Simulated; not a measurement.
# Photoemission of amorphous ZrO2, part 7 of 7

How wide do site differences make the core lines of amorphous ZrO2?

DFT, LDA, plane-wave PAW, scalar-relativistic; PAW set soft_1.

So far. Step 7 (Valence states): The largest force component on a free atom is 0.020 eV/Å, so the atoms are at rest for these settings too.

### Step 8. Z+1 stand-in on atom 1

System of this step: Zr11NbO24. The cell holds 36 atoms: 1 Nb, 11 Zr and 24 O. Its edges and angles: a = 7.787 Å, b = 7.787 Å, c = 7.787 Å, α = 90.0°, β = 90.0°, γ = 90.0°.

An atom with a screened core hole acts much like the next element, so total energies with that element on different sites give core-level shifts.

input.yaml

```yaml
crystal:
  lattice:
    - [7.7870889383, 0.0, 0.0]
    - [0.0, 7.7870889383, 0.0]
    - [0.0, 0.0, 7.7870889383]
  atoms:
    - { symbol: Nb, position: [0.4598886958, 0.6994064219, 0.7857810337] }
    - { symbol: Zr, position: [0.2026741168, -0.0436159957, 0.5532578766] }
    - { symbol: Zr, position: [0.1367779431, 1.32518364, 0.9027810682] }
    - { symbol: Zr, position: [0.677271615, 0.97381928, 0.0375486752] }
    - { symbol: Zr, position: [0.3882103283, 0.2461081607, 0.282941612] }
    - { symbol: Zr, position: [0.0257694568, 0.3309516153, 0.4913133488] }
    - { symbol: Zr, position: [0.5784498018, 0.3307104386, 0.6979084222] }
    - { symbol: Zr, position: [0.9356183234, 0.7111561407, 0.8027339003] }
    - { symbol: Zr, position: [0.6873935411, -0.024413786, 0.5030785268] }
    - { symbol: Zr, position: [0.7694715882, 0.3979353447, 0.073547231] }
    - { symbol: Zr, position: [0.4437610245, 0.649270756, 0.3441615983] }
    - { symbol: Zr, position: [-0.035150902, 0.7223471166, 0.2628093481] }
    - { symbol: O, position: [-0.0941126888, 0.8482004972, 1.0382073879] }
    - { symbol: O, position: [0.7035050972, 0.8692060213, 0.7614592931] }
    - { symbol: O, position: [0.0172491945, 0.490788368, 0.6902510364] }
    - { symbol: O, position: [0.6270628267, 0.2071486939, 0.9200780467] }
    - { symbol: O, position: [0.1246012909, 0.1672186456, 0.6956410468] }
    - { symbol: O, position: [0.5408115974, 0.4542278989, 1.2030870643] }
    - { symbol: O, position: [0.5586046714, 0.5516799155, 0.5586898901] }
    - { symbol: O, position: [0.6224683411, 0.1112790792, 0.2570711325] }
    - { symbol: O, position: [0.2961789545, 0.2099413768, 0.0569924593] }
    - { symbol: O, position: [0.8913080112, 0.4811842996, 0.3155167308] }
    - { symbol: O, position: [0.0052079912, 0.5483579291, 0.0182047097] }
    - { symbol: O, position: [-0.0671696634, 0.2157413732, 1.0251424886] }
    - { symbol: O, position: [0.4566653716, 0.1559257966, 0.5490754348] }
    - { symbol: O, position: [-0.2093628007, 0.212816961, 0.5609316939] }
    - { symbol: O, position: [-0.0543635911, 0.8542892593, 0.5219419769] }
    - { symbol: O, position: [0.7076520094, 0.5397832311, 0.8587998427] }
    - { symbol: O, position: [1.1517811587, 0.1365235787, 1.3682734719] }
    - { symbol: O, position: [0.2107174555, 0.7840359237, 0.3251957415] }
    - { symbol: O, position: [0.3663702368, 0.4592879776, -0.1848809064] }
    - { symbol: O, position: [0.2610269719, 0.4531094204, 0.3898730113] }
    - { symbol: O, position: [0.4883910331, 0.8035634992, 0.0222611057] }
    - { symbol: O, position: [0.4474922219, 0.8434141151, 0.5447491564] }
    - { symbol: O, position: [0.1959421564, 0.7904113321, 0.764435595] }
    - { symbol: O, position: [0.7006544429, 0.796888636, 0.3019954327] }
kpoints:
  mp_grid: { grid: [2, 2, 2] }
scf:
  occupations: { method: fermi_dirac, width: 0.03 }
  n_extra_bands: 28
hamiltonian:
  xc: lda
  pseudopotentials: { kind: paw, paw: { folder: soft_1 }, xc_functional: pbe }
output:
  forces: true
  stress: true
```

Launch:

```console
$ dft run input.yaml --threads 8 --pin off --max-ram 23552MiB --backend cpu --events-out ev --progress --plain --runs-dir out
```

Numbers of over 12 decimals in the logs are rounded to 6 here.

What it wrote:

```text
[...]
Crystal: 36 atoms, lattice volume = 472.199 Å³
Basis set: ecut = 420 eV, 9171 PW (Γ)
Bands: 173, of which v1, the nominal top of the filled ones, is band 145 counted from 1 (144 counted from 0)
Symmetry: 1 space group operations
[...]
k-points: 8
[...]
SCF iter   1: F=—  HF=-62684.272323 eV  |F-HF|=—  |Δ(HF+E_count)|=         —  Δρ=5.79e-2  dr2=2.75e1  ethr=3.10e-3  ⟨swp⟩=5.1  Hψ=4813  notcnv=0  defer=14
[...]
SCF iter  17: F=-62678.183139 eV  HF=-62678.183139 eV  |F-HF|=5.44e-8  |Δ(HF+E_count)|=   2.02e-8  Δρ=3.38e-6  dr2=6.57e-8  ethr=3.46e-11  ⟨swp⟩=4.0  Hψ=4308  notcnv=0
SCF 1 converged in 17 iterations: F = -62678.183139 eV  dr2 = 6.57e-8
[...]
SCF converged after 17 iterations
Free energy (F): -62678.183139 eV
[...]
Internal energy: -62678.141553 eV  (E = F + TS)
E sigma→0 (E₀):  -62678.162346 eV
Entropy (-TS):   -0.041586 eV (-1.155 meV/atom)
Fermi energy:    11.460034 eV
[...]
--- Forces (eV/Å), atoms counted from 1 ---
  atom   1  Nb     0.09373425    -0.02229864    -0.43096083
  atom   2  Zr     0.19587336     0.07561344     0.15590745
  atom   3  Zr    -0.18373582    -0.09560054     0.00838597
  atom   4  Zr     0.21980560     0.23854499    -0.12594981
  atom   5  Zr    -0.07325055     0.00582094     0.07195568
  atom   6  Zr     0.06142554    -0.04329992    -0.03873769
  atom   7  Zr     0.10585374     0.00602937     0.00967449
  atom   8  Zr     0.13266955     0.05228688    -0.03878293
  atom   9  Zr     0.07343108     0.04259910    -0.02501891
  atom  10  Zr     0.06012479    -0.00548611     0.13757513
  atom  11  Zr    -0.16966924     0.03725567    -0.04203325
  atom  12  Zr     0.03934544    -0.01288872     0.01881369
  atom  13  O     -0.04557994     0.01491570     0.01597172
  atom  14  O     -0.30286104    -0.13841252     0.14501700
  atom  15  O     -0.00747065     0.00340181     0.04545687
  atom  16  O     -0.00441178     0.01358835    -0.03261571
  atom  17  O     -0.00208885     0.09958088     0.04614105
  atom  18  O      0.04764728    -0.04304668    -0.01336181
  atom  19  O     -0.15434998     0.43636650     0.46587556
  atom  20  O      0.00047863    -0.03564657    -0.03158200
  atom  21  O      0.00663871     0.01509223    -0.06970216
  atom  22  O     -0.02742136     0.00126361    -0.01865012
  atom  23  O     -0.03590176    -0.00174687    -0.03021607
  atom  24  O     -0.01111224    -0.00315053    -0.00177517
  atom  25  O      0.04532382     0.03888895     0.02405982
  atom  26  O     -0.04203198     0.00626379     0.03473852
  atom  27  O     -0.07890607    -0.03284139     0.00649698
  atom  28  O     -0.28463631     0.35992381    -0.08744313
  atom  29  O     -0.03261591     0.04218099    -0.02896278
  atom  30  O     -0.00128187    -0.00438681    -0.00895096
  atom  31  O     -0.04177352     1.04075304     0.10935459
  atom  32  O     -0.01190249    -0.06641740     0.00116728
  atom  33  O     -0.31849288    -0.91041136    -0.98752509
  atom  34  O      0.26566503    -0.54550833     0.54540934
  atom  35  O      0.53812142    -0.59366357     0.24819901
  atom  36  O     -0.05665886     0.02448000    -0.07786329
  max |Σ_I F_I| component: 6.84e-5 eV/Å
--- Stress (GPa, compression-positive) ---
      -10.112258      -1.033976       0.757175
       -1.033976      -6.232902       0.540811
        0.757175       0.540810      -8.686053
  P = ⅓ Tr σ = -8.3437 GPa (-83.437 kbar)
```

It took 9.2 s on 8 threads of Intel Xeon 6975P-C (Granite Rapids), shared host; peak memory 2.9 GiB; 64 s of CPU time.

This run has no spin polarisation although its electron count is odd.

Numbers from this step:

```yaml
free_energy: -62678.1831 eV
energy_at_zero_smearing: -62678.1623 eV
smearing_term_ts: 0.04159 eV
fermi_energy: 11.46 eV
pressure: -8.344 GPa
```

The largest force, 1.38 eV/Å, shows that the atoms would still move at this level, mesh and basis.

### Step 9. Z+1 stand-in on atom 2

System of this step: Zr11NbO24. The cell holds 36 atoms: 11 Zr, 1 Nb and 24 O. Cell: a = 7.787 Å, b = 7.787 Å, c = 7.787 Å, α = 90.0°, β = 90.0°, γ = 90.0°.

The same swap on atom 2.

Changes to input.yaml since step 8:

```diff
@@ -6,4 +6,4 @@
   atoms:
-    - { symbol: Nb, position: [0.4598886958, 0.6994064219, 0.7857810337] }
-    - { symbol: Zr, position: [0.2026741168, -0.0436159957, 0.5532578766] }
+    - { symbol: Zr, position: [0.4598886958, 0.6994064219, 0.7857810337] }
+    - { symbol: Nb, position: [0.2026741168, -0.0436159957, 0.5532578766] }
     - { symbol: Zr, position: [0.1367779431, 1.32518364, 0.9027810682] }
```

What it wrote:

```text
[...]
Crystal: 36 atoms, lattice volume = 472.199 Å³
Basis set: ecut = 420 eV, 9171 PW (Γ)
Bands: 173, of which v1, the nominal top of the filled ones, is band 145 counted from 1 (144 counted from 0)
Symmetry: 1 space group operations
[...]
k-points: 8
[...]
atom  33  O     -0.00599072    -0.02292926     0.09152479
  atom  34  O     -0.66940482     0.07361734     0.02018980
  atom  35  O      0.11500722     0.28020467    -0.72254283
  atom  36  O      0.07537444    -0.06624850     0.00306302
  max |Σ_I F_I| component: 1.23e-4 eV/Å
--- Stress (GPa, compression-positive) ---
      -10.349303      -1.477978       1.274147
       -1.477978      -6.437903       1.326279
        1.274146       1.326279      -8.771473
  P = ⅓ Tr σ = -8.5196 GPa (-85.196 kbar)
[key lines of the parts left out:]
SCF converged after 16 iterations
Free energy (F): -62678.460179 eV
Fermi energy:    11.346761 eV
```

It took 9.5 s on 8 threads; peak memory 2.9 GiB.

This step gave:

| Property | Result |
| --- | --- |
| free energy | -62678.4602 eV |
| energy at zero smearing | -62678.4442 eV |
| smearing term TS | 0.03202 eV |
| Fermi energy | 11.35 eV |
| pressure | -8.520 GPa |

The run ends at a pressure of -8.52 GPa, with forces up to 1.2 eV/Å.

### Step 10. Z+1 stand-in on atom 3

System of this step: Zr11NbO24. The cell holds 36 atoms: 11 Zr, 1 Nb and 24 O. Cell: a = 7.787 Å, b = 7.787 Å, c = 7.787 Å, α = 90.0°, β = 90.0°, γ = 90.0°.

The same swap on atom 3.

Changes to input.yaml since step 9:

```diff
@@ -7,4 +7,4 @@
     - { symbol: Zr, position: [0.4598886958, 0.6994064219, 0.7857810337] }
-    - { symbol: Nb, position: [0.2026741168, -0.0436159957, 0.5532578766] }
-    - { symbol: Zr, position: [0.1367779431, 1.32518364, 0.9027810682] }
+    - { symbol: Zr, position: [0.2026741168, -0.0436159957, 0.5532578766] }
+    - { symbol: Nb, position: [0.1367779431, 1.32518364, 0.9027810682] }
     - { symbol: Zr, position: [0.677271615, 0.97381928, 0.0375486752] }
```

What it wrote:

```text
[...]
Crystal: 36 atoms, lattice volume = 472.199 Å³
Basis set: ecut = 420 eV, 9171 PW (Γ)
Bands: 173, of which v1, the nominal top of the filled ones, is band 145 counted from 1 (144 counted from 0)
Symmetry: 1 space group operations
[...]
k-points: 8
[...]
atom  33  O     -0.00340766     0.05212854     0.02011820
  atom  34  O      0.00407512    -0.03380387     0.03929057
  atom  35  O     -0.02109787    -0.02678142     0.01800868
  atom  36  O     -0.05529585     0.02744056     0.00768443
  max |Σ_I F_I| component: 1.69e-4 eV/Å
--- Stress (GPa, compression-positive) ---
      -11.397094      -1.451449       1.204086
       -1.451448      -5.608066       1.073820
        1.204087       1.073820      -8.616866
  P = ⅓ Tr σ = -8.5407 GPa (-85.407 kbar)
[key lines of the parts left out:]
SCF converged after 17 iterations
Free energy (F): -62678.442592 eV
Fermi energy:    11.735554 eV
```

Run time: 10 s. Hardware: 8 threads; peak memory 2.9 GiB; 72 s of CPU time.

Numbers from this step:

| Quantity | Value |
| --- | --- |
| free energy | -62678.4426 eV |
| energy at zero smearing | -62678.4235 eV |
| smearing term TS | 0.03817 eV |
| Fermi energy | 11.74 eV |
| pressure | -8.541 GPa |

The run ends at a pressure of -8.54 GPa, with forces up to 2.4 eV/Å.

### Step 11. Z+1 stand-in on atom 13

System of this step: Zr12O23F. The cell holds 36 atoms: 12 Zr, 1 F and 23 O. Cell: a = 7.787 Å, b = 7.787 Å, c = 7.787 Å, α = 90.0°, β = 90.0°, γ = 90.0°.

The same swap on atom 13.

Changes to input.yaml since step 10:

```diff
@@ -8,3 +8,3 @@
     - { symbol: Zr, position: [0.2026741168, -0.0436159957, 0.5532578766] }
-    - { symbol: Nb, position: [0.1367779431, 1.32518364, 0.9027810682] }
+    - { symbol: Zr, position: [0.1367779431, 1.32518364, 0.9027810682] }
     - { symbol: Zr, position: [0.677271615, 0.97381928, 0.0375486752] }
@@ -18,3 +18,3 @@
     - { symbol: Zr, position: [-0.035150902, 0.7223471166, 0.2628093481] }
-    - { symbol: O, position: [-0.0941126888, 0.8482004972, 1.0382073879] }
+    - { symbol: F, position: [-0.0941126888, 0.8482004972, 1.0382073879] }
     - { symbol: O, position: [0.7035050972, 0.8692060213, 0.7614592931] }
```

What it wrote:

```text
[...]
Crystal: 36 atoms, lattice volume = 472.199 Å³
Basis set: ecut = 420 eV, 9171 PW (Γ)
Bands: 173, of which v1, the nominal top of the filled ones, is band 145 counted from 1 (144 counted from 0)
Symmetry: 1 space group operations
[...]
k-points: 8
[...]
atom  33  O      0.25260081     0.14731148     0.24277791
  atom  34  O      0.10303070    -0.06046890     0.11363266
  atom  35  O     -0.28395716    -0.16711620     0.41224502
  atom  36  O      0.28074983    -0.32149965    -0.71287298
  max |Σ_I F_I| component: 1.75e-4 eV/Å
--- Stress (GPa, compression-positive) ---
       -8.688439      -2.553076       1.223078
       -2.553076      -4.774570       0.761146
        1.223078       0.761145      -5.262328
  P = ⅓ Tr σ = -6.2418 GPa (-62.418 kbar)
[key lines of the parts left out:]
SCF converged after 20 iterations
Free energy (F): -62553.048219 eV
Fermi energy:    11.963550 eV
```

Elapsed: 13 s, on 8 threads; peak memory 2.9 GiB.

This step gave:

```
free energy             : -62553.0482 eV
energy at zero smearing : -62553.0250 eV
smearing term TS        : 0.04637 eV
Fermi energy            : 11.96 eV
pressure                : -6.242 GPa
```

The run ends at a pressure of -6.24 GPa, with forces up to 2.8 eV/Å.

### Step 12. Z+1 stand-in on atom 14

System of this step: Zr12O23F. The cell holds 36 atoms: 12 Zr, 23 O and 1 F. Its edges and angles: a = 7.787 Å, b = 7.787 Å, c = 7.787 Å, α = 90.0°, β = 90.0°, γ = 90.0°.

The same swap on atom 14.

Changes to input.yaml since step 11:

```diff
@@ -18,4 +18,4 @@
     - { symbol: Zr, position: [-0.035150902, 0.7223471166, 0.2628093481] }
-    - { symbol: F, position: [-0.0941126888, 0.8482004972, 1.0382073879] }
-    - { symbol: O, position: [0.7035050972, 0.8692060213, 0.7614592931] }
+    - { symbol: O, position: [-0.0941126888, 0.8482004972, 1.0382073879] }
+    - { symbol: F, position: [0.7035050972, 0.8692060213, 0.7614592931] }
     - { symbol: O, position: [0.0172491945, 0.490788368, 0.6902510364] }
```

What it wrote:

```text
[...]
Crystal: 36 atoms, lattice volume = 472.199 Å³
Basis set: ecut = 420 eV, 9171 PW (Γ)
Bands: 173, of which v1, the nominal top of the filled ones, is band 145 counted from 1 (144 counted from 0)
Symmetry: 1 space group operations
[...]
k-points: 8
[...]
atom  33  O      0.48841885     0.15721135    -0.46464957
  atom  34  O      0.79391819    -0.05353078     0.60084315
  atom  35  O      0.06058113    -0.47685273     0.33969566
  atom  36  O     -0.12688981    -0.13053969    -0.12582003
  max |Σ_I F_I| component: 9.51e-5 eV/Å
--- Stress (GPa, compression-positive) ---
       -8.219107      -1.723996       1.364615
       -1.723996      -4.385770       0.585916
        1.364615       0.585916      -5.648942
  P = ⅓ Tr σ = -6.0846 GPa (-60.846 kbar)
[key lines of the parts left out:]
SCF converged after 20 iterations
Free energy (F): -62553.167540 eV
Fermi energy:    11.964691 eV
```

The job ended after 10 s (8 threads; peak memory 2.9 GiB; 74 s of CPU time).

Numbers from this step:

- free energy: -62553.1675 eV
- energy at zero smearing: -62553.1463 eV
- smearing term TS: 0.04254 eV
- pressure: -6.085 GPa

The run ends at a pressure of -6.08 GPa, with forces up to 2.9 eV/Å.

### Step 13. Z+1 stand-in on atom 15

System of this step: Zr12O23F. The cell holds 36 atoms: 12 Zr, 23 O and 1 F. Cell: a = 7.787 Å, b = 7.787 Å, c = 7.787 Å, α = 90.0°, β = 90.0°, γ = 90.0°.

The same swap on atom 15.

Changes to input.yaml since step 12:

```diff
@@ -19,4 +19,4 @@
     - { symbol: O, position: [-0.0941126888, 0.8482004972, 1.0382073879] }
-    - { symbol: F, position: [0.7035050972, 0.8692060213, 0.7614592931] }
-    - { symbol: O, position: [0.0172491945, 0.490788368, 0.6902510364] }
+    - { symbol: O, position: [0.7035050972, 0.8692060213, 0.7614592931] }
+    - { symbol: F, position: [0.0172491945, 0.490788368, 0.6902510364] }
     - { symbol: O, position: [0.6270628267, 0.2071486939, 0.9200780467] }
```

What it wrote:

```text
[...]
Crystal: 36 atoms, lattice volume = 472.199 Å³
Basis set: ecut = 420 eV, 9171 PW (Γ)
Bands: 173, of which v1, the nominal top of the filled ones, is band 145 counted from 1 (144 counted from 0)
Symmetry: 1 space group operations
[...]
k-points: 8
[...]
atom  33  O      0.00747558    -0.10058817     0.05345016
  atom  34  O      0.11073260    -0.11584595     0.10205215
  atom  35  O     -0.37608425    -0.77454146     0.16836996
  atom  36  O      0.06138413    -0.16151870    -0.11012023
  max |Σ_I F_I| component: 1.16e-4 eV/Å
--- Stress (GPa, compression-positive) ---
       -9.937015      -2.120937       1.345164
       -2.120937      -2.868510       1.657469
        1.345164       1.657469      -5.885050
  P = ⅓ Tr σ = -6.2302 GPa (-62.302 kbar)
[key lines of the parts left out:]
SCF converged after 16 iterations
Free energy (F): -62553.408484 eV
Fermi energy:    12.038753 eV
```

Wall time 8.9 s (8 threads); peak memory 2.9 GiB.

This step gave:

```yaml
free_energy: -62553.4085 eV
energy_at_zero_smearing: -62553.3873 eV
smearing_term_ts: 0.04242 eV
fermi_energy: 12.04 eV
pressure: -6.230 GPa
```

The run ends at a pressure of -6.23 GPa, with forces up to 3.9 eV/Å.

### Step 14. Shifts from the Z+1 runs

An atom with a screened core hole acts like the next element, so the difference of two such total energies is the shift between the two sites; positive is more bound. Shifts count from the last listed atom of each element.

```csv
atom,region,replaced by,shell meant,free energy (eV),shift (eV)
Zr1,-,Nb,3d,-62678.183,+0.26
Zr2,-,Nb,3d,-62678.460,-0.02
Zr3,-,Nb,3d,-62678.443,+0.00
O13,-,F,1s,-62553.048,+0.36
O14,-,F,1s,-62553.168,+0.24
O15,-,F,1s,-62553.408,+0.00
```

The stand-in's nearest image is 7.8 Å away. The method gives no absolute levels and the same shift for every shell of an atom.

### Step 15. Outcome

```json
{"strongest listed peak within 13 eV of the zero, at 1486.7 eV": "4.0 eV binding, mostly Zr 4d", "strongest listed peak within 13 eV of the zero, at 21.2 eV": "1.6 eV binding, mostly O 2p", "Zr 4d centre of the filled part": "-5.73 eV (2.2 states an atom)", "spread of the Zr level over the listed sites": "0.28 eV", "spread of the O level over the listed sites": "0.36 eV"}
```

In words: Over the listed sites the core levels spread as follows: Zr 0.28 eV and O 0.36 eV. Among the sites run, the most bound Zr 3d level is that of Zr1, bonded to 7 O; the least bound, 0.28 eV shallower, that of Zr2, bonded to 7 O. Among the sites run, the most bound O 1s level is that of O13, bonded to 3 Zr; the least bound, 0.36 eV shallower, that of O15, bonded to 3 Zr. At 21.2 eV the valence spectrum has its highest listed peaks within 10.8 eV at 1.6 eV (O 2p) and 3.4 eV (O 2p). At 1486.7 eV the valence spectrum has its highest listed peaks within 13 eV at 1.8 eV (mixed, Zr 4d leading) and 4.0 eV (Zr 4d), and the deeper Zr 4p line at 25.8 eV is higher still (without the spin–orbit splitting that a measurement shows). The shell named is the one with most of the intensity, cross sections included, not always the one with most states there. The spectra rest on a 2×2×2 mesh, so closely spaced maxima can be ripples of the mesh. The dynamics last under a picosecond in a cell of a few dozen atoms, so the model holds more coordination defects than a real glass, and only a few sites got holes.

[Logs are printed without paths, hosts, clocks, repeated set-up lines and the standing remarks that a program may print on its own settings, such as how far it seeks lower states.]

[Hosts, paths, dates, database ids (printed as entryN), source tags and the programs' standing remarks are cut or masked in the printed files.]

[Maps of the electrostatic potential energy from the program leave out the sawtooth potential of an applied field or a dipole correction, so their vacuum need not be flat; work functions include it.]
